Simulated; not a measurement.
# What other settings do to the phonons of SnGe (model cell, started as rocksalt type)

Wanted: the effect of changed and faulty phonon settings on SnGe (model cell, started as rocksalt type).

Method: DFT PBEsol, scalar-relativistic, plane waves, PAW.

The structure was built from a prototype and need not be the compound's stable phase.

### Step 1. Set-up

It takes space group Fm-3m (No. 225, cubic). Conventional cell: a = 5.704 Å, b = 5.704 Å, c = 5.704 Å, α = 90.00°, β = 90.00°, γ = 90.00°. Nearest to Sn lie 6 Ge at 2.85 Å. Nearest to Ge lie 6 Sn at 2.85 Å. Farther neighbours are not listed.

### Step 2. Modes at Γ

The cell comes from relaxations at this level that are not shown. The zone centre comes first: it holds the modes that light can see, as far as symmetry allows. No field response is asked, since the mesh shows no gap.

File input.yaml:

```yaml
crystal:
  lattice:
    - [0.0, 2.8519116412, 2.8519116412]
    - [2.8519116412, 0.0, 2.8519116412]
    - [2.8519116412, 2.8519116412, 0.0]
  atoms:
    - { symbol: Sn, position: [0.0, 0.0, 0.0] }
    - { symbol: Ge, position: [0.5, 0.5, 0.5] }
kpoints:
  mp_grid: { grid: [12, 12, 12] }
hamiltonian:
  xc: pbesol
scf:
  occupations: { method: methfessel_paxton, width: 0.15 }
output:
  eigenvalues: true
phonons:
  method: dfpt
```

Run with:

```
$ dft run input.yaml --threads 4 --pin off --max-ram 7168MiB --backend cpu --events-out ev --progress --plain --runs-dir out
```

Numbers of over 12 decimals in the logs are rounded to 6 here.

The log of the run:

```text
Engine: dft, aarch64-unknown-linux-gnu
Pseudopotentials: kind: paw
Pseudopotential: Sn, paw, valence charge 14, recommended cutoff 420 eV (normal), Sn.paw
Pseudopotential: Ge, paw, valence charge 14, recommended cutoff 420 eV (normal), Ge.paw
Functional definition: PBEsol
  exchange = pbesol_x
  correlation = pbesol_c
Crystal: 2 atoms, lattice volume = 46.391 Å³
Basis set: ecut = 420 eV, 893 PW (Γ), exchange–correlation on 54×54×54 points (8 copies of the dense FFT grid, shifted against one another)
Bands: 18, of which v1, the nominal top of the filled ones, is band 14 counted from 1 (13 counted from 0)
Symmetry: 48 space group operations
k-points: 163 of 1728 (irreducible under 8 space group operations, time reversal used)
Non-local potential: Sn, projectors of the file, l = 0: 2, l = 1: 2, l = 2: 2, l = 3: 2
Non-local potential: Ge, projectors of the file, l = 0: 2, l = 1: 2, l = 2: 3, l = 3: 1
PAW form: soft (Blöchl's): semilocal exchange-correlation on the pseudo side does not see the compensation charge
PAW frozen core: Sn, regenerated for the run's functional, and the local potential with it (the file was generated under x = pbe(κ = 0.804, μ = 0.219515), c = pbe(β = 0.066725))
PAW frozen core: Ge, regenerated for the run's functional, and the local potential with it (the file was generated under x = pbe(κ = 0.804, μ = 0.219515), c = pbe(β = 0.066725))
PAW one-centre angular grid: Sn, 590 points (default); XC on 64 Gauss nodes
PAW one-centre angular grid: Ge, 590 points (default); XC on 64 Gauss nodes
Initial density: superposition of atomic densities (neutral atoms: chi_scale 0, normalization atom), corrected by the library's trained network
Initial wavefunctions: pseudopotential atomic-orbital guess
Functional: x = pbesol(κ = 0.804, μ = 0.123457), c = pbesol(β = 0.046)
SCF iter   1: F=—  HF=-10203.028055 eV  |F-HF|=—  |Δ(HF+E_count)|=         —  Δρ=2.72e-3  dr2=3.04e-3  ethr=1.77e-3  ⟨swp⟩=5.3  Hψ=13705  notcnv=0
preconditioner: auto → Kerker (q_TF=auto, 2.508 Å⁻¹)  [metal: Δε(μ)=0.046 eV  Ē_g=21.855 eV  σ=0.150 eV  W_gap=0.26  n_scr=14 (ndim 8)  ℏωp=28.8 eV  f_vac=0.000  D(μ)=1.24/eV (n_scr^D=8)]
SCF iter   2: F=—  HF=-10203.026172 eV  |F-HF|=—  |Δ(HF+E_count)|=   1.88e-3  S|Δr|=    0.00e0  Δρ=1.76e-3  dr2=1.35e-3  ethr=1.09e-5  ⟨swp⟩=2.4  Hψ=6502  notcnv=0
SCF iter   3: F=—  HF=-10203.025927 eV  |F-HF|=—  |Δ(HF+E_count)|=   2.46e-4  S|Δr|=    0.00e0  Δρ=5.76e-4  dr2=1.54e-4  ethr=4.82e-6  ⟨swp⟩=2.0  Hψ=4373  notcnv=0
SCF iter   4: F=—  HF=-10203.025870 eV  |F-HF|=—  |Δ(HF+E_count)|=   5.65e-5  S|Δr|=    0.00e0  Δρ=2.55e-4  dr2=3.99e-5  ethr=5.51e-7  ⟨swp⟩=2.5  Hψ=5241  notcnv=0
SCF iter   5: F=—  HF=-10203.025872 eV  |F-HF|=—  |Δ(HF+E_count)|=   1.88e-6  S|Δr|=    0.00e0  Δρ=8.72e-5  dr2=4.28e-6  ethr=1.42e-7  ⟨swp⟩=2.8  Hψ=5202  notcnv=0
SCF iter   6: F=—  HF=-10203.025872 eV  |F-HF|=—  |Δ(HF+E_count)|=   3.38e-7  S|Δr|=    0.00e0  Δρ=8.12e-5  dr2=1.48e-6  ethr=1.53e-8  ⟨swp⟩=2.0  Hψ=5216  notcnv=0
SCF iter   7: F=—  HF=-10203.025869 eV  |F-HF|=—  |Δ(HF+E_count)|=   2.39e-6  S|Δr|=    0.00e0  Δρ=1.82e-5  dr2=8.55e-8  ethr=5.29e-9  ⟨swp⟩=2.0  Hψ=4814  notcnv=0
SCF iter   8: F=—  HF=-10203.025869 eV  |F-HF|=—  |Δ(HF+E_count)|=   7.50e-8  S|Δr|=    0.00e0  Δρ=2.62e-6  dr2=4.95e-9  ethr=3.05e-10  ⟨swp⟩=2.0  Hψ=5212  notcnv=0
SCF iter   9: F=—  HF=-10203.025869 eV  |F-HF|=—  |Δ(HF+E_count)|=  3.84e-10  S|Δr|=    0.00e0  Δρ=1.76e-6  dr2=1.14e-9  ethr=1.77e-11  ⟨swp⟩=2.0  Hψ=5065  notcnv=0
SCF iter  10: F=—  HF=-10203.025869 eV  |F-HF|=—  |Δ(HF+E_count)|=  6.29e-10  S|Δr|=    0.00e0  Δρ=1.70e-7  dr2=1.12e-11  ethr=4.09e-12  ⟨swp⟩=2.0  Hψ=4434  notcnv=0
SCF iter  11: F=-10203.025869 eV  HF=-10203.025869 eV  |F-HF|=1.82e-12  |Δ(HF+E_count)|=  3.64e-12  S|Δr|=    0.00e0  Δρ=7.88e-9  dr2=2.98e-14  ethr=1.00e-12  ⟨swp⟩=5.6  Hψ=12310  notcnv=0
SCF 1 converged in 11 iterations: F = -10203.025869 eV  dr2 = 2.98e-14
  greatest PAW one-centre occupation: 0.998 electrons in one spin orbital (limit 2), on the Ge atom at site 1 (counted from 0), in its partial waves of l = 2
DFPT response loops at Γ: preconditioner auto → Kerker (q_TF=auto, 2.508 Å⁻¹) (partly filled bands, converged f_vac=0.000); β = 1.00, the filter's whole step (`scf.mixing.beta` (0.50) is not read by the response loops under this deck's `scf.mixing.preconditioner`; to damp them name `kerker` or `kerker_dos`, under which they read `scf.mixing.beta`, and type it under 1.00, their step now; both keys bind the ground state too); Broyden in place of MSR1
SCF converged after 11 iterations
Stability not checked: this state was not tested for a lower state beside it, because cold or Methfessel-Paxton smearing, or corrected tetrahedra, fill the levels in a way that the test cannot read (fill_not_monotonic; see scf.lower_state_search)
Free energy (F): -10203.025869 eV
Harris-Foulkes:  -10203.025869 eV  (|F-HF|=1.82e-12)
Internal energy: -10203.026032 eV  (E = F + TS)
E sigma→0 (E₀):  -10203.025910 eV
Entropy (-TS):   0.000163 eV (0.081 meV/atom)
Fermi energy:    10.446090 eV
--- Per-component energies (eV) ---
  E_band       = -204.788291
  E_kinetic    = 298.408985
  E_local      = -3106.677557  (includes V_loc(G=0)·N_el)
  E_nonlocal   = 387.542076
  E_hartree    = 1521.133557
  E_xc         = -454.467443
  E_vxc        = -161.947546  (∫ρ·V_xc dr)
  E_paw        = -6042.300762  (= ΣΔE_a)
  E_vpaw       = -664.381645  (= ΣTr[D̂ρ^β])
  E_aug_tail   = 0.000271  (compensation charges beyond the density's cutoff)
  E_ewald      = -2807.867936
  E_core_change = 1.202776  (= ΣΔE_core)
  E_smearing   = 0.000163  (= −TS)
  E_closure    = -0.000000  (closes the sum)
  Σ components = -10203.025869   (vs F -10203.025869, Δ=0.00e0)
--- Band table (eV; the first three rows and the last of 163) ---
  k-point 0: bands = [... 10 lower, -1.5869, 9.9342, 10.6039, 10.6039, 10.6039, 16.6386, 16.6386, 16.6386]
  k-point 1: bands = [... 10 lower, -1.4927, 8.8067, 10.6071, 10.6071, 11.4826, 16.0777, 16.0777, 16.1513]
  k-point 2: bands = [... 10 lower, -1.2105, 7.3072, 10.6322, 10.6322, 12.1998, 15.0629, 15.0629, 15.4806]
  k-point 162: bands = [... 10 lower, 2.5305, 3.6316, 6.2155, 6.2155, 12.8837, 13.2665, 17.0914, 17.0914]
--- Phonons (Γ-DFPT): 2 representative perturbations + reference, on 163 of 1728 k-points (Σ response iterations 6) ---
  k mesh reduced under 8 symmetry operations, with k and −k counted as one. Each operation leaves every solved perturbation unchanged. A smaller set is not used because it would not reduce the number of displacements times k-points to solve
  ASR residual: 2.799e-5 → 0.000e0 eV/Å²; symmetrization residual: 4.512e-6 eV/Å²
  ASR residual per site (eV/Å²): 5.74e-6 2.80e-5
  Γ frequencies (cm⁻¹): 0.00 0.00 0.00 137.88 137.88 137.88
  non-analytic LO–TO correction: not included (Born effective charges unavailable; polar crystals: no LO–TO splitting at Γ)
```

The job ended after 23 s (4 threads of Arm Neoverse N1, shared host; peak memory 0.7 GiB; 79 s of CPU time).

Numbers from this step:

```yaml
volume_per_atom: 23.20 Å³
gap_on_the_k_mesh: 0 eV
sum_rule_residual_before_enforcement: 2.80e-5 eV/Å²
point_group: m-3m
highest_optical_mode_at_the_zone_centre_no_lo_to_term: 137.9 cm⁻¹
lowest_optical_zone_centre_mode: 137.9 cm⁻¹
```

Patterns of degenerate modes are one choice out of their space. The modes at Γ (shares of kinetic energy by element, %):

```csv
mode,frequency (cm⁻¹),symmetry,Sn %,Ge %
1,0.0,acoustic,62,38
2,0.0,acoustic,62,38
3,0.0,acoustic,62,38
4,137.9,T1u,38,62
5,137.9,T1u,38,62
6,137.9,T1u,38,62
```

Displacements in mode 6 (137.9 cm⁻¹), the largest set to 1:
```
Sn1  0.00  0.00 -0.61
Ge2  0.00  0.00  1.00
```

Before it was imposed, the acoustic sum rule was missed by 2.8e-5 eV/Å². Small misses are needed for a sound result but don't prove that mesh and cutoff are converged. The lowest optical mode is real, 138 cm⁻¹.

### Step 3. The dispersion

Stability and thermal properties need the whole zone. Linear response on a 4×4×4 q mesh gives force constants as far as a supercell of that size would.

input.yaml, as its differences from that of step 2:

```diff
@@ -18 +18,8 @@
   method: dfpt
+  qmesh: [4, 4, 4]
+  temperatures: { t_max: 1000, t_step: 50 }
+  qpath:
+    path:
+      - [[0.0, 0.0, 0.0], [0.5, 0.0, 0.5], [0.625, 0.25, 0.625]]
+      - [[0.375, 0.375, 0.75], [0.0, 0.0, 0.0], [0.5, 0.5, 0.5], [0.5, 0.25, 0.75], [0.5, 0.0, 0.5]]
+    npoints: 10
```

The log of the run:

```text
[...]
Crystal: 2 atoms, lattice volume = 46.391 Å³
Basis set: ecut = 420 eV, 893 PW (Γ), exchange–correlation on 54×54×54 points (8 copies of the dense FFT grid, shifted against one another)
Bands: 18, of which v1, the nominal top of the filled ones, is band 14 counted from 1 (13 counted from 0)
Symmetry: 48 space group operations
k-points: 72 of 1728
[...]
SCF iter   1: F=—  HF=-10203.028061 eV  |F-HF|=—  |Δ(HF+E_count)|=         —  Δρ=2.72e-3  dr2=3.05e-3  ethr=1.77e-3  ⟨swp⟩=5.3  Hψ=6018  notcnv=0
[...]
SCF iter  11: F=-10203.025869 eV  HF=-10203.025869 eV  |F-HF|=0.00e0  |Δ(HF+E_count)|=  7.28e-12  S|Δr|=    0.00e0  Δρ=1.03e-8  dr2=4.68e-14  ethr=1.00e-12  ⟨swp⟩=5.7  Hψ=5444  notcnv=0
SCF 1 converged in 11 iterations: F = -10203.025869 eV  dr2 = 4.68e-14
[...]
iter 1 solved again at ethr=2.33e-7 eV; its pass at ethr=3.10e-3 eV (dr2=6.51e-5 eV) is discarded
SCF iter   1: F=—  HF=-10203.025867 eV  |F-HF|=—  |Δ(HF+E_count)|=         —  Δρ=1.06e-6  dr2=4.97e-10  ethr=2.33e-7  ⟨swp⟩=2.4  Hψ=8958  notcnv=0
eigensolver tolerance schedule: the retry pair's looser diagonalisation over-reported the residual by 131142.87 of it (diagonalisation noise at an unbounded share of the residual, at the tolerance the schedule requests for it); recorded, not acted on — ethr = c·dr2/N_el stays at c = 1.0e-1
[...]
SCF iter   2: F=—  HF=-10203.025869 eV  |F-HF|=—  |Δ(HF+E_count)|=   1.74e-6  S|Δr|=    0.00e0  Δρ=5.92e-7  dr2=1.17e-10  ethr=1.77e-12  ⟨swp⟩=4.0  Hψ=3479  notcnv=0
[...]
SCF iter   6: F=-10203.025869 eV  HF=-10203.025869 eV  |F-HF|=9.09e-12  |Δ(HF+E_count)|=  3.64e-12  S|Δr|=    0.00e0  Δρ=1.32e-7  dr2=8.09e-12  ethr=1.00e-12  ⟨swp⟩=2.0  Hψ=2383  notcnv=0
SCF 2 converged in 6 iterations: F = -10203.025869 eV  dr2 = 8.09e-12
phonons: the bands overlap, so this run is a metal and interpolates without the dipole-dipole term. If the crystal is really an insulator or semiconductor, its LO-TO splitting is missing
NSCF: frozen V_eff on 72 k-points
[...]
DFPT response loops at q = (0, 0, 0) (fractional): preconditioner auto → Kerker (q_TF=auto, 2.508 Å⁻¹) (partly filled bands, converged f_vac=0.000); β = 1.00, the filter's whole step (`scf.mixing.beta` (0.50) is not read by the response loops under this deck's `scf.mixing.preconditioner`; to damp them name `kerker` or `kerker_dos`, under which they read `scf.mixing.beta`, and type it under 1.00, their step now; both keys bind the ground state too); Broyden in place of MSR1
[...]
SCF converged after 11 iterations
[...]
Free energy (F): -10203.025869 eV
[...]
Internal energy: -10203.026032 eV  (E = F + TS)
E sigma→0 (E₀):  -10203.025910 eV
Entropy (-TS):   0.000163 eV (0.081 meV/atom)
Fermi energy:    10.446090 eV
[...]
--- Band table (eV; the first three rows and the last of 72) ---
  k-point 0: bands = [... 10 lower, -1.5869, 9.9342, 10.6039, 10.6039, 10.6039, 16.6386, 16.6386, 16.6386]
  k-point 1: bands = [... 10 lower, -1.4927, 8.8067, 10.6071, 10.6071, 11.4826, 16.0777, 16.0777, 16.1513]
  k-point 2: bands = [... 10 lower, -1.2105, 7.3072, 10.6322, 10.6322, 12.1998, 15.0629, 15.0629, 15.4806]
  k-point 71: bands = [... 10 lower, 2.5305, 3.6316, 6.2155, 6.2155, 12.8837, 13.2665, 17.0914, 17.0914]
--- Phonons (Γ-DFPT): 2 representative perturbations + reference (Σ response iterations 6) ---
  ASR residual: 2.696e-5 → 0.000e0 eV/Å²; symmetrization residual: 4.812e-6 eV/Å²
  ASR residual per site (eV/Å²): 7.31e-6 2.70e-5
  Γ frequencies (cm⁻¹): 0.00 0.00 0.00 137.88 137.88 137.88
--- Phonons (arbitrary-q DFPT): 8 irreducible q on the 4×4×4 mesh ---
  q = [0.0000, 0.0000, 0.0000] (star 1, of the zone-centre solve; hermiticity 3.05e-6, symmetrization 4.62e-12): -0.00 -0.00 0.00 137.88 137.88 137.88
  q = [0.0000, 0.0000, 0.2500] (star 8, 2 solved perturbations on 936 of 1728 k-point pairs; hermiticity 1.84e-6, symmetrization 5.10e-12): 57.64 57.64 78.22 103.42 103.42 109.54
[...]
q = [0.0000, 0.2500, 0.2500] (star 6, 4 solved perturbations in 1608 linear systems a pass and spin channel, the states on 510 of 1728 k-point pairs; hermiticity 1.66e-6, symmetrization 8.61e-13): 12.02 12.02 95.09 107.46 142.77 142.77
[...]
sum rule: each row above includes the acoustic sum rule's correction from the zone centre's row sums; it moved no ω² by more than (0.32 cm⁻¹)²
  mesh force constants: q→R imaginary residual 7.94e-18; ASR residual 2.696e-5 → 0.000e0 eV/Å²; symmetrization residual 3.997e-15 eV/Å²
  interpolated dispersion: 62 rows × 6 modes
  density of states and harmonic sums: on the 20×20×20 q-mesh, interpolated from the force constants of a 4×4×4 supercell (no non-analytic term)
  largest difference from the sums on the solved wave vectors: F 2.36e-2 eV, S 3.13e-5 and C_V 7.76e-6 eV/K
  zero-point energy: 0.035704 eV/cell   skipped modes (ω ≤ 0): 27, of them read as no rigid motion or as one in doubt: 24 (5.025e-2 modes/cell left out, lowest -19.95 cm⁻¹)   left out of the sums: 8.44e-3 of the cell's modes: C_V's classical limit lies that fraction below 3 k_B per atom; for a crystal, a wire or a layer, F and S can be off by more, and a phonons.interpolated_qmesh denser along its periods is the remedy for the sampling
```

Run time: 11 min. Hardware: 4 threads; peak memory 3.5 GiB.

This step gave:

```yaml
sum_rule_residual_before_enforcement: 2.70e-5 eV/Å²
lowest_frequency_on_the_path: -19.95 cm⁻¹
highest_frequency_on_the_path_or_at_a_solved_wavevector: 159 cm⁻¹
lowest_mode_on_the_q_mesh_acoustic_modes_at_gamma_apart: -10.99 cm⁻¹
```

Frequencies (cm⁻¹) solved at each irreducible wavevector; negative means imaginary. Frequencies by wavevector, by row:

```csv
q in reciprocal lattice units,star,mode 1,mode 2,mode 3,mode 4,mode 5,mode 6
0 0 0,1,0,0,0,137.9,137.9,137.9
0 0 0.25,8,57.6,57.6,78.2,103.4,103.4,109.5
0 0 -0.5,4,92,92,109.5,109.5,116.8,130.2
0 0.25 0.25,6,12,12,95.1,107.5,142.8,142.8
0 0.25 -0.5,24,56.8,68.4,74,126,133.5,149.8
0 0.25 -0.25,12,35.7,79.6,103.1,103.4,119.4,137.5
0 -0.5 -0.5,3,-11,-11,37.7,152.8,154.6,154.6
0.25 -0.5 -0.25,6,37.4,37.4,98.4,121.2,146,146
```

Symmetry leaves 8 wavevectors to solve. The lowest mode among them, the acoustic zeros apart, lies at q = (0, -0.5, -0.5) and is imaginary, 11.0i cm⁻¹, so the energy falls along it. Between them the interpolated path dips to 20i cm⁻¹.

### Step 4. Test: three SCF iterations

The change under test: three SCF iterations. The ground state may not be reached. Against the base run the input also has no q mesh.

input.yaml, the sections that differ from step 3:

```yaml
scf:
  occupations: { method: methfessel_paxton, width: 0.15 }
  max_iter: 3
phonons:
  method: dfpt
# crystal, kpoints, hamiltonian, output: as in step 3
```

The log of the run:

```text
Engine: dft, aarch64-unknown-linux-gnu
Pseudopotentials: kind: paw
Pseudopotential: Sn, paw, valence charge 14, recommended cutoff 420 eV (normal), Sn.paw
Pseudopotential: Ge, paw, valence charge 14, recommended cutoff 420 eV (normal), Ge.paw
Functional definition: PBEsol
  exchange = pbesol_x
  correlation = pbesol_c
Crystal: 2 atoms, lattice volume = 46.391 Å³
Basis set: ecut = 420 eV, 893 PW (Γ), exchange–correlation on 54×54×54 points (8 copies of the dense FFT grid, shifted against one another)
Bands: 18, of which v1, the nominal top of the filled ones, is band 14 counted from 1 (13 counted from 0)
Symmetry: 48 space group operations
k-points: 163 of 1728 (irreducible under 8 space group operations, time reversal used)
Non-local potential: Sn, projectors of the file, l = 0: 2, l = 1: 2, l = 2: 2, l = 3: 2
Non-local potential: Ge, projectors of the file, l = 0: 2, l = 1: 2, l = 2: 3, l = 3: 1
PAW form: soft (Blöchl's): semilocal exchange-correlation on the pseudo side does not see the compensation charge
PAW frozen core: Sn, regenerated for the run's functional, and the local potential with it (the file was generated under x = pbe(κ = 0.804, μ = 0.219515), c = pbe(β = 0.066725))
PAW frozen core: Ge, regenerated for the run's functional, and the local potential with it (the file was generated under x = pbe(κ = 0.804, μ = 0.219515), c = pbe(β = 0.066725))
PAW one-centre angular grid: Sn, 590 points (default); XC on 64 Gauss nodes
PAW one-centre angular grid: Ge, 590 points (default); XC on 64 Gauss nodes
Initial density: superposition of atomic densities (neutral atoms: chi_scale 0, normalization atom), corrected by the library's trained network
Initial wavefunctions: pseudopotential atomic-orbital guess
Functional: x = pbesol(κ = 0.804, μ = 0.123457), c = pbesol(β = 0.046)
SCF iter   1: F=—  HF=-10203.027048 eV  |F-HF|=—  |Δ(HF+E_count)|=         —  Δρ=3.09e-3  dr2=3.57e-3  ethr=1.77e-3  ⟨swp⟩=4.1  Hψ=29431  notcnv=0
preconditioner: auto → Kerker (q_TF=auto, 2.508 Å⁻¹)  [metal: Δε(μ)=0.046 eV  Ē_g=21.855 eV  σ=0.150 eV  W_gap=0.26  n_scr=14 (ndim 8)  ℏωp=28.8 eV  f_vac=0.000  D(μ)=1.24/eV (n_scr^D=8)]
SCF iter   2: F=—  HF=-10203.026079 eV  |F-HF|=—  |Δ(HF+E_count)|=   9.70e-4  S|Δr|=    0.00e0  Δρ=1.54e-3  dr2=1.16e-3  ethr=1.28e-5  ⟨swp⟩=3.0  Hψ=13428  notcnv=0
SCF iter   3: F=—  HF=-10203.025912 eV  |F-HF|=—  |Δ(HF+E_count)|=   1.66e-4  S|Δr|=    0.00e0  Δρ=6.56e-4  dr2=2.87e-4  ethr=4.15e-6  ⟨swp⟩=3.0  Hψ=12839  notcnv=0
Error: did not converge after 3 iterations: dr2 = 2.87e-4 (threshold 1.00e-11), under the density mixer `msr1`, which `scf.mixing.algorithm: auto` chose by the deck's other keys (type `scf.mixing.algorithm: msr1` to keep it); raise `scf.max_iter`, which need not help a stalled SCF, or adjust the mixing (`scf.mixing`) or, under a smearing, its width (`scf.occupations.width`, in either direction: another width is another result); this SCF holds its density and magnetisation to the symmetry operations that it keeps, and cannot end on a state that breaks one of them: if the state sought breaks one, re-run with `crystal.symmetry.detect: [rest of the remark cut]
```

Run time: 2.8 s. Hardware: 4 threads; peak memory 0.39 GiB.

No converged result was reached; the numbers in the log don't describe the system.

The fault put into the input: too few SCF iterations.

[end of part 1 of 2]

[Logs are printed without paths, hosts, clocks, repeated set-up lines and the standing remarks that a program may print on its own settings, such as how far it seeks lower states.]

[Hosts, paths, dates, database ids (printed as entryN), source tags and the programs' standing remarks are cut or masked in the printed files.]
